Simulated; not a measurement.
## SnI2 (1T monolayer): G0W0 under other settings

A base run on SnI2 (1T monolayer), then changed inputs.

Program: an electronic-structure code. Level of theory: G0W0 on PBE, plane waves, PAW. Results are calculated unless marked as measured.

In doubt: GW ran without a cut-off Coulomb interaction for the vacuum (step 4), so the values of those runs are not to be relied on.

## Step 1: The structure

The cell holds 3 atoms: 1 Sn and 2 I. Cell: a = 4.575 Å, b = 4.575 Å, c = 30.600 Å, α = 90.0°, β = 90.0°, γ = 120.0°. Vacuum lies along c.

The structure was relaxed with PBE. The runs that relaxed it are not among those shown. Spin-orbit coupling is left out unless a step names it. The default PAW set here is soft_2. Its files were made with PBE. The Coulomb interaction is cut off across the vacuum.

## Step 2: The base run: 3×3×1 mesh, 675 empty bands, screening to 66 eV

G0W0 replaces the xc potential by the self-energy, built once from these orbitals. Only a window of levels is corrected, while the sums run over the empty bands that the input names.

File input.yaml:

```yaml
crystal:
  lattice:
    - [4.575192308, 0.0, 0.0]
    - [-2.287596154, 3.962232766, 0.0]
    - [0.0, 0.0, 30.6]
  atoms:
    - { symbol: Sn, position: [0.0, 0.0, 0.5] }
    - { symbol: I, position: [0.3333333333, 0.6666666667, 0.5603230293] }
    - { symbol: I, position: [0.6666666667, 0.3333333333, 0.4396769707] }
  periodic: [true, true, false]
kpoints:
  mp_grid: { grid: [3, 3, 1] }
hamiltonian:
  xc: pbe
scf:
  occupations: { method: fixed }
gw:
  n_empty_bands: 675
  ecut_chi: 66.0
  qp_bands: [v2, c2]
  qp_kpoints: band_edges
  screening: { model: contour_deformation }
```

Command:

```sh
> dft run input.yaml --threads 3 --pin off --max-ram 92160MiB --backend cuda --events-out ev --progress --plain --runs-dir out --devices 1 --max-vram 13GiB
```

Numbers of over 12 decimals in the logs are rounded to 6 here.

Log:

```text
GPUs: using 1 of 1 available (devices: 1).
Engine: dft, x86_64-unknown-linux-gnu
Pseudopotentials: kind: paw
Pseudopotential: Sn, paw, valence charge 14, recommended cutoff 420 eV (normal), Sn.paw
Pseudopotential: I, paw, valence charge 17, recommended cutoff 420 eV (normal), I.paw
Functional definition: PBE
  parameter kappa = 0.804
  parameter beta = 0.066725
  exchange = pbe_x(kappa = kappa, mu = beta*pi^2/3)
  correlation = pbe_c(beta = beta)
device memory: the entry about to start is reckoned to put 4.2 GiB on a device that reports 53.8 GiB free (of which the cap on the GPU budget leaves the run 13.0 GiB)
GPU FFT provider: cuFFT
GPU libraries: cuBLAS 13.8.2, cuFFT 12.4.0, cuSOLVER 12.3.4
Crystal: 3 atoms, lattice volume = 554.716 Å³
Basis set: ecut = 420 eV, 10873 PW (Γ)
Bands: 29, of which v1, the nominal top of the filled ones, is band 24 counted from 1 (23 counted from 0)
Symmetry: 12 space group operations
Space group: P-3m1 (ITA 164), of the structure as read, at distance tolerance 8.2e-5 Å
k-points: 3 of 9
Non-local potential: Sn, projectors of the file, l = 0: 2, l = 1: 2, l = 2: 2, l = 3: 2
Non-local potential: I, projectors of the file, l = 0: 2, l = 1: 2, l = 2: 2, l = 3: 2
PAW form: soft (Blöchl's): semilocal exchange-correlation on the pseudo side does not see the compensation charge
PAW one-centre angular grid: Sn, 590 points (default); XC on 64 Gauss nodes
PAW one-centre angular grid: I, 590 points (default); XC on 64 Gauss nodes
Initial density: superposition of atomic densities (neutral atoms: chi_scale 0, normalization atom), corrected by the library's trained network
Initial wavefunctions: pseudopotential atomic-orbital guess
GPU buffer pool allocated for 221184 grid points (all kernels)
GPU transforms: local potential and band sums: pruned to the plane-wave sphere, on 30×30×216
Functional: x = pbe(κ = 0.804, μ = 0.219515), c = pbe(β = 0.066725)
SCF iter   1: F=—  HF=-21051.629818 eV  |F-HF|=—  |Δ(HF+E_count)|=         —  Δρ=5.88e-4  dr2=7.94e-3  ethr=1.77e-3  ⟨swp⟩=6.3  Hψ=359  notcnv=0  defer=7
preconditioner: auto → Resta (q_TF=auto, 1.814 Å⁻¹)  ε∞=1.6  [insulator: Δε(μ)=2.133 eV  Ē_g=8.854 eV  n_scr=70 (ndim 8)  ℏωp=6.7 eV  f_vac=0.757  ε∞_Penn≈1.6  vacuum switching on, ρ_ref=5.7e-3 e/Å³]
SCF iter   2: F=—  HF=-21051.625736 eV  |F-HF|=—  |Δ(HF+E_count)|=   4.08e-3  Δρ=3.09e-4  dr2=8.27e-4  ethr=1.65e-5  ⟨swp⟩=4.3  Hψ=208  notcnv=0  defer=8
SCF iter   3: F=—  HF=-21051.625870 eV  |F-HF|=—  |Δ(HF+E_count)|=   1.34e-4  Δρ=1.41e-4  dr2=1.58e-4  ethr=1.72e-6  ⟨swp⟩=2.7  Hψ=136  notcnv=0  defer=8
SCF iter   4: F=—  HF=-21051.626091 eV  |F-HF|=—  |Δ(HF+E_count)|=   2.20e-4  Δρ=4.50e-5  dr2=1.85e-5  ethr=3.29e-7  ⟨swp⟩=3.0  Hψ=144  notcnv=0  defer=8
[...]
[... further progress lines ...]
device memory: the entry about to start is reckoned to put 1.4 GiB on a device that reports 54.0 GiB free (of which the cap on the GPU budget leaves the run 13.0 GiB)
NSCF: frozen V_eff on 1 k-points
SCF converged after 6 iterations
Free energy (F): -21051.626112 eV
Harris-Foulkes:  -21051.626112 eV  (|F-HF|=8.59e-8)
Internal energy: -21051.626112 eV  (E = F + TS)
E sigma→0 (E₀):  -21051.626112 eV
Fermi energy:    -6.111020 eV
--- Per-component energies (eV) ---
  E_band       = -1453.518887
  E_kinetic    = 560.099835
  E_local      = -71560.121739  (includes V_loc(G=0)·N_el)
  E_nonlocal   = -215.204157
  E_hartree    = 35646.527995
  E_xc         = -638.413383
  E_vxc        = -352.087790  (∫ρ·V_xc dr)
  E_paw        = -13763.254745  (= ΣΔE_a)
  E_vpaw       = -1179.270668  (= ΣTr[D̂ρ^β])
  E_aug_tail   = -0.000015  (compensation charges beyond the density's cutoff)
  E_ewald      = 28918.740098
  E_smearing   = -0.000000  (= −TS)
  E_closure    = -0.000000  (closes the sum)
  Σ components = -21051.626112   (vs F -21051.626112, Δ=0.00e0)
--- Band table (eV) ---
  k-point 0: bands = [... 20 lower, -7.1494, -6.9729, -6.9729, -6.3958, -3.9545, -3.0835, -3.0835, -0.5985, ... 1 higher]
  k-point 1: bands = [... 20 lower, -7.8791, -7.2258, -7.0111, -6.3318, -3.2188, -2.5025, -2.2441, -0.5128, ... 1 higher]
  k-point 2: bands = [... 20 lower, -8.5262, -7.2809, -7.2809, -6.1110, -2.4771, -2.4771, -1.9915, 0.7905, ... 1 higher]
--- G₀W₀: contour deformation, 6 samples at zero and on the imaginary axis and 1 off it, 9 q-points, 675 empty bands' worth ---
  eigenvalues of the whole cell's RPA ε∞ on this k-mesh (on a slab, of 1 + 4πα/V) = 1.1767, 2.2629, 2.2629; static W/v taken at q = 0 is 0.592131
  band pass: the eigensolver left bands unlocked in 1 slot; of largest residual, k=0: 1 band unlocked, the lowest band 703 (counted from 1), max residual 8.11e-5 eV over all its bands; `*` marks the rows of those k-points, and any row can be off: every row's sums read bands of every k-point
  gw.qp_kpoints: band_edges: 3 of 3 stored k-points solved, in 1 pass; an edge of the gap read off the rows below is read off those points alone
    ik  band        ε_KS         Σx   Σc(E_QP)       V_xc       Z   E_QP_lin       E_QP  E_QP is
     0    23     -6.9729   -17.2832     2.0605   -14.4016  0.7273    -7.8166    -7.7941  root *
     0    24     -6.3958   -15.8773     1.1299   -14.0287  0.7489    -7.1282    -7.1145  root *
     0    25     -3.9545    -6.9851    -3.2115   -10.7254  0.7709    -3.4192    -3.4257  root *
     0    26     -3.0835    -8.0494    -3.2792   -11.9512  0.7585    -2.4513    -2.4609  root *
     1    23     -7.0111   -17.1758     2.0612   -14.3051  0.7259    -7.8428    -7.8207  root
     1    24     -6.3318   -16.0222     1.2191   -14.0818  0.7452    -7.0673    -7.0530  root
     1    25     -3.2188    -7.7288    -3.1751   -11.4746  0.7655    -2.6402    -2.6482  root
     1    26     -2.5025    -8.7173    -3.3213   -12.7051  0.7525    -1.8241    -1.8361  root
     2    23     -7.2809   -16.6708     2.0868   -13.7689  0.7218    -8.1200    -8.0960  root
     2    24     -6.1110   -16.4457     1.2288   -14.5259  0.7461    -6.8147    -6.8019  root
     2    25     -2.4771    -8.3723    -3.2630   -12.2724  0.7569    -1.8292    -1.8402  root
     2    26     -2.4771    -8.3723    -3.2630   -12.2724  0.7569    -1.8292    -1.8402  root
```

It took 16 s on 1 × NVIDIA H100 80GB HBM3 (shared by 6 runs) with 3 threads of AMD EPYC 7R13 (Zen 3), shared host; peak memory 1.9 GiB; 19 s of CPU time.

Numbers from this step:

* bands summed: 699
* plane waves in the screening matrix: 611
* q-points in the mesh: 9
* G0W0 gap on the mesh: 3.376 eV
* k of the valence top: 0.3333, 0.3333, 0
* k of the conduction bottom: 0, 0, 0
* starting gap on the mesh: 2.157 eV
* Z at the valence top: 0.7461
* Z at the conduction bottom: 0.7709
* least direct G0W0 gap on the computed points: 3.689 eV

The gap on the mesh goes from 2.16 eV to 3.38 eV, a correction of +1.22 eV. Between the two edge states, bare exchange in place of the xc potential would open the gap by 5.66 eV, and correlation takes back 4.44 eV.

## Step 3: Variant: taller cell

The cell differs from the one that the last finished run ended in (c 30.600 → 42.600 Å).

File input.yaml:

```yaml
crystal:
  lattice:
    - [4.575192308, 0.0, 0.0]
    - [-2.287596154, 3.962232766, 0.0]
    - [0.0, 0.0, 42.6]
  atoms:
    - { symbol: Sn, position: [0.0, 0.0, 0.5] }
    - { symbol: I, position: [0.3333333333, 0.6666666667, 0.5433306267] }
    - { symbol: I, position: [0.6666666667, 0.3333333333, 0.4566693733] }
  periodic: [true, true, false]
kpoints:
  mp_grid: { grid: [3, 3, 1] }
hamiltonian:
  xc: pbe
scf:
  occupations: { method: fixed }
gw:
  n_empty_bands: 940
  ecut_chi: 66.0
  qp_bands: [v2, c2]
  qp_kpoints: band_edges
  screening: { model: contour_deformation }
```

Log:

```text
GPUs: using 1 of 1 available (devices: 1).
[...]
GPU FFT provider: cuFFT
GPU libraries: cuBLAS 13.8.2, cuFFT 12.4.0, cuSOLVER 12.3.4
Crystal: 3 atoms, lattice volume = 772.252 Å³
Basis set: ecut = 420 eV, 15185 PW (Γ)
Bands: 29, of which v1, the nominal top of the filled ones, is band 24 counted from 1 (23 counted from 0)
Symmetry: 12 space group operations
[...]
k-points: 3 of 9
[...]
GPU buffer pool allocated for 294912 grid points (all kernels)
[...]
SCF iter   1: F=—  HF=-21051.629563 eV  |F-HF|=—  |Δ(HF+E_count)|=         —  Δρ=5.04e-4  dr2=7.75e-3  ethr=1.77e-3  ⟨swp⟩=6.3  Hψ=400  notcnv=0  defer=7
[...]
SCF iter   7: F=-21051.626156 eV  HF=-21051.626156 eV  |F-HF|=4.80e-8  |Δ(HF+E_count)|=   2.48e-8  Δρ=1.14e-6  dr2=1.06e-8  ethr=2.08e-10  ⟨swp⟩=23.3  Hψ=509  notcnv=0
SCF 1 converged in 7 iterations: F = -21051.626156 eV  dr2 = 1.06e-8
[...]
NSCF: frozen V_eff on 3 k-points
[...]
G₀W₀ screening: q 1/3
[... further progress lines ...]
[...]
SCF converged after 7 iterations
Free energy (F): -21051.626156 eV
[...]
Internal energy: -21051.626156 eV  (E = F + TS)
E sigma→0 (E₀):  -21051.626156 eV
Fermi energy:    -6.110961 eV
[...]
--- Band table (eV) ---
  k-point 0: bands = [... 20 lower, -7.1494, -6.9729, -6.9729, -6.3958, -3.9544, -3.0833, -3.0833, -0.6013, ... 1 higher]
  k-point 1: bands = [... 20 lower, -7.8790, -7.2258, -7.0111, -6.3318, -3.2188, -2.5024, -2.2440, -0.5127, ... 1 higher]
  k-point 2: bands = [... 20 lower, -8.5261, -7.2809, -7.2809, -6.1110, -2.4771, -2.4771, -1.9914, 0.7907, ... 1 higher]
[...]
bands read: the sum over 964 bands ends inside a degenerate multiplet in 1 slot, whose members it reads at an even weight; the widest, k=0: bands 964 to 965 (counted from 1) at 1/2 each
[...]
0    23     -6.9729   -17.2833     2.0614   -14.4017  0.7273    -7.8156    -7.7932  root
     0    24     -6.3958   -15.8775     1.1291   -14.0288  0.7490    -7.1290    -7.1153  root
     0    25     -3.9544    -6.9850    -3.2127   -10.7253  0.7710    -3.4203    -3.4268  root
     0    26     -3.0833    -8.0493    -3.2793   -11.9512  0.7585    -2.4513    -2.4609  root
     1    23     -7.0111   -17.1759     2.0620   -14.3051  0.7259    -7.8420    -7.8198  root
     1    24     -6.3318   -16.0223     1.2196   -14.0819  0.7453    -7.0668    -7.0525  root
     1    25     -3.2188    -7.7288    -3.1759   -11.4746  0.7655    -2.6410    -2.6489  root
     1    26     -2.5024    -8.7172    -3.3213   -12.7050  0.7525    -1.8239    -1.8359  root
     2    23     -7.2809   -16.6709     2.0865   -13.7690  0.7218    -8.1204    -8.0963  root
     2    24     -6.1110   -16.4458     1.2297   -14.5260  0.7461    -6.8137    -6.8009  root
     2    25     -2.4771    -8.3723    -3.2634   -12.2724  0.7570    -1.8294    -1.8404  root
     2    26     -2.4771    -8.3723    -3.2634   -12.2724  0.7570    -1.8294    -1.8404  root
```

Run time: 16 s. Hardware: 1 × NVIDIA H100 80GB HBM3 (shared by 6 runs) with 3 threads; peak memory 2.6 GiB.

The G0W0 gap on the mesh is 3.374 eV.

Against the base:

```tsv
setting	base	variant
empty bands	675	940
cell height (Å)	30.6	42.6
```

```tsv
quantity	variant	base
starting gap on the mesh	2.157	2.157
G0W0 gap on the mesh	3.374	3.376
least direct G0W0 gap on the computed points	3.689	3.689
Z at the valence top	0.746	0.746
Z at the conduction bottom	0.771	0.771
```

## Step 4: Variant: repeated sheets, Coulomb interaction not cut

The cell differs from the one that the last finished run ended in (c 42.600 → 11.700 Å).

File input.yaml:

```yaml
crystal:
  lattice:
    - [4.575192308, 0.0, 0.0]
    - [-2.287596154, 3.962232766, 0.0]
    - [0.0, 0.0, 11.7]
  atoms:
    - { symbol: Sn, position: [0.0, 0.0, 0.5] }
    - { symbol: I, position: [0.3333333333, 0.6666666667, 0.6577679229] }
    - { symbol: I, position: [0.6666666667, 0.3333333333, 0.3422320771] }
  periodic: [true, true, true]
kpoints:
  mp_grid: { grid: [3, 3, 1] }
hamiltonian:
  xc: pbe
scf:
  occupations: { method: fixed }
gw:
  n_empty_bands: 258
  ecut_chi: 66.0
  qp_bands: [v2, c2]
  qp_kpoints: band_edges
  screening: { model: contour_deformation }
```

Log:

```text
GPUs: using 1 of 1 available (devices: 1).
[...]
GPU FFT provider: cuFFT
GPU libraries: cuBLAS 13.8.2, cuFFT 12.4.0, cuSOLVER 12.3.4
Crystal: 3 atoms, lattice volume = 212.097 Å³
Basis set: ecut = 420 eV, 4149 PW (Γ)
Bands: 29, of which v1, the nominal top of the filled ones, is band 24 counted from 1 (23 counted from 0)
Symmetry: 12 space group operations
[...]
k-points: 3 of 9
[...]
GPU buffer pool allocated for 81920 grid points (all kernels)
[...]
SCF iter   1: F=—  HF=-21051.626763 eV  |F-HF|=—  |Δ(HF+E_count)|=         —  Δρ=9.63e-4  dr2=7.82e-3  ethr=1.77e-3  ⟨swp⟩=5.3  Hψ=325  notcnv=0  defer=7
[...]
SCF iter   6: F=-21051.626146 eV  HF=-21051.626146 eV  |F-HF|=1.12e-7  |Δ(HF+E_count)|=   5.71e-7  Δρ=4.38e-6  dr2=5.74e-8  ethr=2.08e-10  ⟨swp⟩=12.3  Hψ=471  notcnv=0
SCF 1 converged in 6 iterations: F = -21051.626146 eV  dr2 = 5.74e-8
[...]
G₀W₀ screening: q 1/3
[... further progress lines ...]
[...]
SCF converged after 6 iterations
Free energy (F): -21051.626146 eV
[...]
Internal energy: -21051.626146 eV  (E = F + TS)
E sigma→0 (E₀):  -21051.626146 eV
Fermi energy:    0.301557 eV
[...]
--- Band table (eV) ---
  k-point 0: bands = [... 20 lower, -0.7365, -0.5601, -0.5601, 0.0131, 2.4611, 3.3295, 3.3295, 5.4967, ... 1 higher]
  k-point 1: bands = [... 20 lower, -1.4662, -0.8119, -0.5982, 0.0813, 3.1901, 3.9103, 4.1700, 5.9153, ... 1 higher]
  k-point 2: bands = [... 20 lower, -2.1133, -0.8683, -0.8683, 0.3016, 3.9400, 3.9400, 4.4226, 7.1352, ... 1 higher]
[...]
0    23     -0.5601   -17.3393     2.2346   -14.4016  0.7269    -1.2782    -1.2632  root
     0    24      0.0131   -15.9664     1.3387   -13.9991  0.7481    -0.6249    -0.6154  root
     0    25      2.4611    -6.9256    -3.3477   -10.7445  0.7699     2.9370     2.9323  root
     0    26      3.3295    -8.0137    -3.3803   -11.9514  0.7579     3.8938     3.8868  root
     1    23     -0.5982   -17.2690     2.2574   -14.3053  0.7253    -1.3200    -1.3045  root
     1    24      0.0813   -16.1594     1.4433   -14.0832  0.7443    -0.5615    -0.5515  root
     1    25      3.1901    -7.6056    -3.3118   -11.4415  0.7647     3.7202     3.7141  root
     1    26      3.9103    -8.6430    -3.4402   -12.7040  0.7517     4.5405     4.5309  root
     2    23     -0.8683   -16.8132     2.3093   -13.7665  0.7207    -1.6241    -1.6058  root
     2    24      0.3016   -16.5983     1.4664   -14.5234  0.7451    -0.3159    -0.3070  root
     2    25      3.9400    -8.2839    -3.4162   -12.3067  0.7554     4.5557     4.5466  root
     2    26      3.9400    -8.2839    -3.4162   -12.3067  0.7554     4.5557     4.5466  root
```

The job ended after 12 s (1 × NVIDIA H100 80GB HBM3 (shared by 6 runs) with 3 threads; peak memory 1.2 GiB).

Against the base:

```tsv
setting	base	variant
empty bands	675	258
cell height (Å)	30.6	11.7
Coulomb cut-off	across the vacuum	none
```

```tsv
quantity	variant	base
starting gap on the mesh	2.160	2.157
G0W0 gap on the mesh	3.239	3.376
least direct G0W0 gap on the computed points	3.548	3.689
Z at the valence top	0.745	0.746
Z at the conduction bottom	0.770	0.771
```

## Step 5: Summary of results

```json
{
 "base": "3.38 eV, 16 s",
 "taller cell": "3.37 eV, 16 s",
 "repeated sheets, Coulomb interaction not cut": "3.24 eV, 12 s"
}
```

What this shows: Taller cell: the gap moves by −0.002 eV. The variant differs from the base in empty bands and cell height together, so the change can't be laid to one of them. Repeated sheets, Coulomb interaction not cut: the gap moves by −0.14 eV; such settings are too crude to quote. The variant differs from the base in empty bands, cell height and Coulomb cut-off together, so the change can't be laid to one of them. All runs here use a coarse mesh and modest cutoffs; they test settings and are not final values. The mesh in the plane is coarse for a sheet; gap and any exciton binding can still move on denser ones. The many-body steps are scalar-relativistic: spin-orbit coupling is not in them.

[Paths, hosts, dates, memory and timing lines, banners, echoed tables and standing remarks are left out of the program output.]

[Logs are printed without paths, hosts, clocks, repeated set-up lines and the standing remarks that a program may print on its own settings, such as how far it seeks lower states.]

[Runs of the session that timed out or met a known fault of the program may be left out.]

[Cells called generated may have been cut or substituted from an entry of the Crystallography Open Database or the Materials Project.]

[Hosts, paths, dates, database ids (printed as entryN), source tags and the programs' standing remarks are cut or masked in the printed files.]
